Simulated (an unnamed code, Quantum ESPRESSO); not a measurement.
# Tuning the work function of W(100), part 6 of 7

Which overlayers raise and which lower the work function of W(100), and does electronegativity predict it?

Quantum ESPRESSO 7.5; plane-wave DFT, PBE, GBRV ultrasoft pseudopotentials; geometry by the unnamed code with PAW datasets.

So far. Step 9 (Projections on atomic orbitals, Ag overlayer): The atomic orbitals miss 0.1 % of the occupied states; for empty states the projections can miss much more. Step 10 (Relaxation with the unnamed code, Au overlayer): The relaxation lowers the energy by 14 meV an atom. Held were the atoms numbered 1, 2 and 3; the forces quoted are those on the free ones.

**11. Ground state, Au overlayer**

Level of this step: plane-wave DFT, PBE, GBRV ultrasoft pseudopotentials (Quantum ESPRESSO 7.5).

File Au.esm.in:

```
&control
  prefix = 'Au.esm'
  outdir = './out'
  pseudo_dir = './pseudo'
  calculation = 'scf'
  tprnfor = .true.
/
&system
  ibrav = 0
  nat = 6
  ntyp = 2
  ecutwfc = 40
  ecutrho = 200
  occupations = 'smearing'
  smearing = 'mv'
  degauss = 0.02
  assume_isolated = 'esm'
  esm_bc = 'bc1'
/
&electrons
  conv_thr = 1e-07
  mixing_beta = 0.4
  electron_maxstep = 120
  mixing_mode = 'local-TF'
/
ATOMIC_SPECIES
  W   183.8400  w_pbe_v1.2.uspp.F.UPF
  Au  196.9666  au_pbe_v1.uspp.F.UPF
CELL_PARAMETERS angstrom
  3.16000000000000 0.00000000000000 0.00000000000000
  0.00000000000000 3.16000000000000 0.00000000000000
  0.00000000000000 0.00000000000000 25.32000000000000
ATOMIC_POSITIONS crystal
  W   0.000000000000 0.000000000000 -0.159763152509
  W   0.500000000000 0.500000000000 -0.097361888709
  W   0.000000000000 0.000000000000 -0.034960624809
  W   0.500000000000 0.500000000000 0.027804879653
  W   -0.000000000000 -0.000000000000 0.089149574461
  Au  0.500000000000 0.500000000000 0.159763152509
K_POINTS automatic
  8 8 1 0 0 0
```

Started as:

```sh
OMP_NUM_THREADS=1 mpirun -n 4 pw.x -nk 4 -in Au.esm.in > Au.esm.out
```

The log of the run:

```text
[banner, memory and clock lines left out]
Program PWSCF v.7.5 starts

          URL

     Message from routine setup:
     using ibrav=0 with symmetry is DISCOURAGED, use correct ibrav instead

     G-vector sticks info

     bravais-lattice index     =            0
     lattice parameter (alat)  =       5.9715  a.u.
     unit-cell volume          =    1706.2178 (a.u.)^3
     number of atoms/cell      =            6
     number of atomic types    =            2
     number of electrons       =        81.00
     number of Kohn-Sham states=           49
     kinetic-energy cutoff     =      40.0000  Ry
     charge density cutoff     =     200.0000  Ry
     scf convergence threshold =      1.0E-07
     mixing beta               =       0.4000
     number of iterations used =            8  local-TF  mixing
     Exchange-correlation= SLA  PW   PBE  PBE
                           (   1   4   3   4   0   0   0)

     Effective Screening Medium Method
     Boundary Conditions: Vacuum-Slab-Vacuum
     total charge in unit cell        =   0.0000
     grid points for fit at edges     =        4

     celldm(1)=   5.971535  celldm(2)=   0.000000  celldm(3)=   0.000000
     celldm(4)=   0.000000  celldm(5)=   0.000000  celldm(6)=   0.000000

     crystal axes: (cart. coord. in units of alat)
               a(1) = (   1.000000   0.000000   0.000000 )
               a(2) = (   0.000000   1.000000   0.000000 )
               a(3) = (   0.000000   0.000000   8.012658 )

     reciprocal axes: (cart. coord. in units 2 pi/alat)
               b(1) = (  1.000000  0.000000  0.000000 )
               b(2) = (  0.000000  1.000000  0.000000 )
               b(3) = (  0.000000  0.000000  0.124803 )

     PseudoPot. # 1 for W  read from file:
     ./pseudo/w_pbe_v1.2.uspp.F.UPF
     Pseudo is Ultrasoft + core correction, Zval = 14.0
     Generated by new atomic code, or converted to UPF format
     Using radial grid of  923 points,  8 beta functions with:
                l(1) =   0
                l(2) =   0
                l(3) =   0
                l(4) =   1
                l(5) =   1
                l(6) =   2
                l(7) =   2
                l(8) =   3
     Q(r) pseudized with  6 coefficients,  rinner =    1.350   1.350   1.350
                                                       1.350   1.350   1.350
                                                       1.350

     PseudoPot. # 2 for Au read from file:
     ./pseudo/au_pbe_v1.uspp.F.UPF
     Pseudo is Ultrasoft + core correction, Zval = 11.0
     Generated by new atomic code, or converted to UPF format
     Using radial grid of  985 points,  7 beta functions with:
                l(1) =   0
                l(2) =   0
                l(3) =   1
                l(4) =   1
                l(5) =   2
                l(6) =   2
                l(7) =   3
     Q(r) pseudized with  6 coefficients,  rinner =    1.900   1.900   1.900
                                                       1.900   1.900   1.900
                                                       1.900

     atomic species   valence    mass     pseudopotential
     W                14.00   183.84000     W ( 1.00)
     Au               11.00   196.96660     Au( 1.00)

      8 Sym. Ops. (no inversion) found

   Cartesian axes

     site n.     atom                  positions (alat units)
         1        W      tau(   1) = (   0.0000000   0.0000000  -1.2801275  )
         2        W      tau(   2) = (   0.5000000   0.5000000  -0.7801275  )
         3        W      tau(   3) = (   0.0000000   0.0000000  -0.2801275  )
         4        W      tau(   4) = (   0.5000000   0.5000000   0.2227910  )
         5        W      tau(   5) = (   0.0000000   0.0000000   0.7143251  )
         6        Au     tau(   6) = (   0.5000000   0.5000000   1.2801275  )

     number of k points=    15  Marzari-Vanderbilt smearing, width (Ry)=  0.0200
                       cart. coord. in units 2pi/alat
        k(    1) = (   0.0000000   0.0000000   0.0000000), wk =   0.0312500
        k(    2) = (   0.0000000   0.1250000   0.0000000), wk =   0.1250000
        k(    3) = (   0.0000000   0.2500000   0.0000000), wk =   0.1250000
        k(    4) = (   0.0000000   0.3750000   0.0000000), wk =   0.1250000
        k(    5) = (   0.0000000  -0.5000000   0.0000000), wk =   0.0625000
        k(    6) = (   0.1250000   0.1250000   0.0000000), wk =   0.1250000
        k(    7) = (   0.1250000   0.2500000   0.0000000), wk =   0.2500000
        k(    8) = (   0.1250000   0.3750000   0.0000000), wk =   0.2500000
        k(    9) = (   0.1250000  -0.5000000   0.0000000), wk =   0.1250000
        k(   10) = (   0.2500000   0.2500000   0.0000000), wk =   0.1250000
        k(   11) = (   0.2500000   0.3750000   0.0000000), wk =   0.2500000
        k(   12) = (   0.2500000  -0.5000000   0.0000000), wk =   0.1250000
        k(   13) = (   0.3750000   0.3750000   0.0000000), wk =   0.1250000
        k(   14) = (   0.3750000  -0.5000000   0.0000000), wk =   0.1250000
        k(   15) = (  -0.5000000  -0.5000000   0.0000000), wk =   0.0312500

     Dense  grid:    81503 G-vectors     FFT dimensions: (  27,  27, 216)

     Smooth grid:    57953 G-vectors     FFT dimensions: (  25,  25, 200)

     Check: negative core charge=   -0.000003

     Initial potential from superposition of free atoms

     starting charge      80.4982, renormalised to      81.0000

     negative rho (up, down):  3.243E-01 0.000E+00
     Starting wfcs are   74 randomized atomic wfcs

     Self-consistent Calculation

     iteration #  1     ecut=    40.00 Ry     beta= 0.40
     Davidson diagonalization with overlap
     ethr =  1.00E-02,  avg # of iterations =  1.2

     negative rho (up, down):  3.441E-01 0.000E+00

     total energy              =    -906.23651621 Ry
     estimated scf accuracy    <     203.84518287 Ry

     iteration #  2     ecut=    40.00 Ry     beta= 0.40
     Davidson diagonalization with overlap
     ethr =  1.00E-02,  avg # of iterations =  4.5

     negative rho (up, down):  3.390E-01 0.000E+00

     total energy              =    -909.66796953 Ry
     estimated scf accuracy    <       7.69288564 Ry

     iteration #  3     ecut=    40.00 Ry     beta= 0.40
     Davidson diagonalization with overlap
     ethr =  9.50E-03,  avg # of iterations =  1.9

     negative rho (up, down):  3.340E-01 0.000E+00

     total energy              =    -909.33106606 Ry
     estimated scf accuracy    <       5.77035433 Ry

     iteration #  4     ecut=    40.00 Ry     beta= 0.40
     Davidson diagonalization with overlap
[...]
k = 0.0000 0.3750 0.0000 (  7240 PWs)   bands (ev):

   -78.8310 -78.7012 -78.5948 -78.4731 -78.4376 -43.4631 -43.4335 -43.2371
   -43.1742 -42.9452 -42.9192 -42.8800 -42.8592 -42.6669 -42.5572 -42.5311
   -42.5023 -42.4618 -42.3259 -42.2905 -11.0793 -10.8175 -10.4687 -10.0890
    -9.5341  -8.9917  -8.7506  -8.6477  -8.4969  -8.1731  -7.7699  -7.3533
    -7.2795  -6.9828  -6.2592  -6.0341  -6.0090  -5.6152  -5.3054  -5.1841
    -4.5020  -4.3074  -4.2151  -3.9495  -3.2528  -3.1781  -2.9159  -2.7234
    -2.0316

          k = 0.0000-0.5000 0.0000 (  7184 PWs)   bands (ev):

   -78.8282 -78.6955 -78.5895 -78.4784 -78.4396 -43.5005 -43.4679 -43.2579
   -43.2158 -42.9567 -42.8819 -42.8730 -42.8169 -42.6160 -42.5866 -42.5721
   -42.5720 -42.4272 -42.3460 -42.2818 -10.6726 -10.5705 -10.1979 -10.1150
    -9.7151  -8.7976  -8.7920  -8.7555  -8.5452  -7.9254  -7.5611  -7.4288
    -7.0100  -6.8725  -6.2298  -6.2246  -6.1789  -5.7386  -5.0822  -4.8101
    -4.5955  -4.5115  -3.7989  -3.6254  -3.1508  -3.0583  -2.7793  -2.3227
    -2.1711

          k = 0.1250 0.1250 0.0000 (  7287 PWs)   bands (ev):

   -78.8423 -78.7222 -78.6112 -78.4583 -78.4283 -43.2669 -43.2309 -43.1901
   -43.1197 -43.0144 -43.0095 -42.9252 -42.7872 -42.7684 -42.5083 -42.4995
   -42.4383 -42.3872 -42.3001 -42.2996 -12.9672 -11.7784 -10.3185  -9.8917
    -9.7897  -9.3854  -9.3829  -8.6456  -8.5055  -8.4651  -8.3771  -8.1653
    -7.2022  -6.6903  -6.4327  -6.3345  -6.2049  -5.4594  -5.1769  -5.0552
    -4.8189  -4.5766  -3.8218  -3.7434  -3.5863  -2.9744  -2.5847  -2.4052
    -2.2769

          k = 0.1250 0.2500 0.0000 (  7281 PWs)   bands (ev):

   -78.8359 -78.7110 -78.6028 -78.4642 -78.4328 -43.3468 -43.3170 -43.2068
   -43.1152 -43.0671 -42.9971 -42.9201 -42.8163 -42.7452 -42.5597 -42.4841
   -42.4722 -42.3857 -42.3254 -42.3098 -12.0522 -11.1010 -10.0670  -9.7191
    -9.3446  -9.1917  -8.6977  -8.6684  -8.5635  -8.4861  -8.4268  -7.7157
    -7.1745  -7.0309  -6.9075  -6.5663  -6.4898  -5.6904  -5.6102  -5.0674
    -4.7428  -4.4124  -3.9992  -3.5775  -3.0410  -2.9584  -2.8616  -2.3976
    -2.0449

          k = 0.1250 0.3750 0.0000 (  7253 PWs)   bands (ev):

   -78.8295 -78.6992 -78.5930 -78.4727 -78.4367 -43.4328 -43.4025 -43.2575
   -43.1843 -43.0312 -42.9436 -42.9217 -42.8457 -42.7049 -42.5807 -42.5403
   -42.4464 -42.4288 -42.3473 -42.3170 -10.8737 -10.5003 -10.1386  -9.8036
    -9.2965  -9.0608  -8.8399  -8.5959  -8.4808  -8.1474  -7.8753  -7.5510
    -7.4048  -7.0826  -6.6318  -6.5333  -6.1000  -5.7395  -5.3667  -5.0103
    -4.7703  -4.3016  -4.0601  -3.6835  -3.1613  -2.8452  -2.7087  -2.3440
    -1.7652

          k = 0.1250-0.5000 0.0000 (  7286 PWs)   bands (ev):

   -78.8269 -78.6942 -78.5883 -78.4771 -78.4382 -43.4687 -43.4335 -43.2738
   -43.2350 -43.0193 -42.9456 -42.8837 -42.8481 -42.6527 -42.6283 -42.5397
   -42.4915 -42.4222 -42.3592 -42.3166 -10.3982 -10.2362  -9.9878  -9.8163
    -9.6020  -9.0201  -8.8491  -8.7013  -8.5788  -7.9771  -7.6547  -7.6156
    -7.2146  -7.0584  -6.7086  -6.1967  -5.6842  -5.6783  -5.2602  -4.7481
    -4.6080  -4.4427  -4.2740  -3.6524  -2.8958  -2.8733  -2.6644  -1.9708
    -1.8625

          k = 0.2500 0.2500 0.0000 (  7281 PWs)   bands (ev):

   -78.8308 -78.7028 -78.5960 -78.4675 -78.4338 -43.3217 -43.3180 -43.2604
   -43.1410 -43.1096 -43.0774 -42.9514 -42.8460 -42.7801 -42.5705 -42.4784
   -42.4489 -42.4100 -42.3656 -42.3145 -11.3199 -10.3666  -9.4308  -9.3567
    -9.2840  -8.8774  -8.6894  -8.5508  -8.4702  -8.2572  -8.0878  -7.7968
    -7.5542  -7.4915  -7.2038  -6.9942  -6.8172  -6.3974  -5.5849  -4.8439
    -4.7809  -4.4283  -4.1124  -3.3628  -2.6218  -2.2777  -2.2465  -2.1079
    -2.0295

          k = 0.2500 0.3750 0.0000 (  7315 PWs)   bands (ev):

   -78.8258 -78.6944 -78.5886 -78.4717 -78.4346 -43.3855 -43.3461 -43.2936
   -43.2406 -43.0985 -43.0430 -42.9614 -42.8684 -42.7940 -42.5675 -42.5049
   -42.4530 -42.4222 -42.3982 -42.3396 -10.5240  -9.8337  -9.4719  -9.4452
    -9.3657  -8.9797  -8.7480  -8.5021  -8.4666  -8.0652  -7.6625  -7.4750
    -7.4325  -7.3142  -7.1950  -6.8565  -6.6199  -6.3151  -5.3692  -4.9332
    -4.4065  -4.3454  -3.7360  -3.1181  -2.9428  -2.3172  -2.1153  -1.6702
    -1.5751

          k = 0.2500-0.5000 0.0000 (  7344 PWs)   bands (ev):

   -78.8238 -78.6909 -78.5852 -78.4738 -78.4349 -43.3957 -43.3734 -43.3333
   -43.2929 -43.0791 -43.0269 -42.9548 -42.8424 -42.7595 -42.6688 -42.4989
   -42.4236 -42.4186 -42.3924 -42.3901 -10.0679  -9.8481  -9.5925  -9.5117
    -9.4317  -9.1849  -8.7452  -8.6207  -8.4590  -8.1833  -7.5404  -7.5112
    -7.3051  -7.1675  -6.6265  -6.5287  -6.4315  -5.7029  -5.2863  -4.8153
    -4.6944  -3.8517  -3.6902  -2.9683  -2.9012  -2.3587  -2.1912  -1.5383
    -1.5294

          k = 0.3750 0.3750 0.0000 (  7350 PWs)   bands (ev):

   -78.8222 -78.6896 -78.5841 -78.4708 -78.4325 -43.4441 -43.3812 -43.2973
   -43.2093 -43.1441 -43.0595 -42.9241 -42.9213 -42.8361 -42.5864 -42.5482
   -42.5179 -42.4382 -42.4055 -42.3285 -10.3847  -9.9530  -9.5547  -9.4701
    -9.4265  -9.1088  -8.4108  -8.0269  -7.8899  -7.8639  -7.7761  -7.6106
    -7.4920  -7.0369  -7.0139  -6.7814  -6.5295  -6.2805  -5.1065  -4.0053
    -3.9785  -3.8497  -3.3415  -2.8958  -2.4344  -1.8932  -1.6544  -1.5873
    -1.4300

          k = 0.3750-0.5000 0.0000 (  7348 PWs)   bands (ev):

   -78.8206 -78.6876 -78.5822 -78.4705 -78.4316 -43.4539 -43.4525 -43.2812
   -43.2531 -43.0754 -43.0405 -42.9779 -42.8661 -42.8290 -42.6520 -42.6160
   -42.4915 -42.4796 -42.3557 -42.3492 -10.2908 -10.2244  -9.6654  -9.5133
    -9.4483  -9.1991  -8.4226  -8.1362  -7.9450  -7.7895  -7.7642  -7.5574
    -7.1992  -7.0823  -6.8094  -6.5418  -6.0687  -5.9068  -4.3530  -4.1257
    -3.7534  -3.0526  -2.8732  -2.6998  -2.2299  -1.9476  -1.5990  -1.3780
    -1.2395

          k =-0.5000-0.5000 0.0000 (  7320 PWs)   bands (ev):

   -78.8193 -78.6862 -78.5809 -78.4691 -78.4302 -43.4957 -43.4957 -43.2507
   -43.2507 -43.0818 -42.9518 -42.9518 -42.9344 -42.8223 -42.7264 -42.6077
   -42.5336 -42.5336 -42.3336 -42.3336 -10.4340 -10.3858  -9.7671  -9.5215
    -9.5215  -9.2667  -8.4191  -8.0799  -8.0799  -7.6640  -7.6640  -7.4743
    -7.0928  -6.8523  -6.8523  -6.7080  -5.5041  -5.5041  -3.5225  -3.5225
    -2.6971  -2.4072  -2.4072  -2.3999  -2.0193  -1.8189  -1.4764  -1.3970
    -0.9863

     the Fermi energy is    -4.5889 ev

!    total energy              =    -910.36933826 Ry
     estimated scf accuracy    <       0.00000005 Ry
     smearing contrib. (-TS)   =       0.00102492 Ry
     internal energy E=F+TS    =    -910.37036318 Ry

     The total energy is F=E-TS. E is the sum of the following terms:
     one-electron contribution =   13570.50251056 Ry
     hartree contribution      =   -6806.93461889 Ry
     xc contribution           =    -268.05943123 Ry
     ewald contribution        =   -7405.87882362 Ry

     convergence has been achieved in  46 iterations

     negative rho (up, down):  3.361E-01 0.000E+00

     Forces acting on atoms (cartesian axes, Ry/au):

     atom    1 type  1   force =     0.00000000    0.00000000    0.05264187
     atom    2 type  1   force =     0.00000000    0.00000000   -0.06014340
     atom    3 type  1   force =     0.00000000    0.00000000    0.00738954
     atom    4 type  1   force =     0.00000000    0.00000000   -0.00022193
     atom    5 type  1   force =     0.00000000    0.00000000    0.00058417
     atom    6 type  2   force =     0.00000000    0.00000000    0.00035849

     Total force =     0.080272     Total SCF correction =     0.001202

     XML data file, charge density, pseudopotentials, collected wavefunctions

Note: The following floating-point exceptions are signalling: IEEE_DIVIDE_BY_ZERO IEEE_UNDERFLOW_FLAG
Note: The following floating-point exceptions are signalling: IEEE_DIVIDE_BY_ZERO IEEE_UNDERFLOW_FLAG
Note: The following floating-point exceptions are signalling: IEEE_DIVIDE_BY_ZERO IEEE_UNDERFLOW_FLAG
Note: The following floating-point exceptions are signalling: IEEE_DIVIDE_BY_ZERO IEEE_UNDERFLOW_FLAG
```

Read from the output:

```
free energy                                                    : -12386.2058 eV
Fermi energy                                                   : -4.589 eV
vacuum line at the lower end of the cell, over the Fermi level : 4.233 eV
vacuum line at the upper end of the cell, over the Fermi level : 4.945 eV
```

The potential energy, planar mean oscillates, so the rows of the table below give means over windows of 1.53 Å about each position, cut where the curve ends. Its maxima inside the range that stand out by 2 % of the span (Å: eV): -3.3: -7.99, -1.6: -8.57, -0.1: -8.41, 1.4: -8.60, 4.1: -0.534. Its minima: -4.0: -10.2, -2.5: -10.7, -0.9: -10.8, 0.7: -10.7, 2.2: -10.7, 4.5: -0.943.

Electrostatic potential energy of an electron; zero at the Fermi level. Potential energy, planar mean against z; means over each step:

z (Å), potential energy, planar mean (eV) and a bar from the least value:
```
   -11.89        4.2 #############################
   -10.37        4.2 #############################
    -8.84        4.2 #############################
    -7.31        4.2 ############################
    -5.78        2.8 ##########################
    -4.25       -7.6 ####
    -2.72       -9.4 #
    -1.19       -9.7 
     0.34       -9.6 
     1.87       -9.6 
     3.40       -3.6 #############
     4.93        1.4 #######################
     6.46        4.8 ##############################
     7.99        4.9 ##############################
     9.52        4.9 ##############################
    11.05        4.9 ##############################
```

The covered face stands at 4.94 eV against 4.14 eV when clean.

Inside the slab this potential holds the local part of the pseudopotentials, which can be repulsive at the nuclei; only its value in the vacuum has a meaning of its own.

[end of part 6 of 7]

[Logs are printed without paths, hosts, clocks, repeated set-up lines and the standing remarks that a program may print on its own settings, such as how far it seeks lower states.]

[Hosts, paths, dates, database ids (printed as entryN), source tags and the programs' standing remarks are cut or masked in the printed files.]

[Maps of the electrostatic potential energy from the unnamed code leave out the sawtooth potential of an applied field or a dipole correction, so their vacuum need not be flat; planar profiles and work functions include it.]
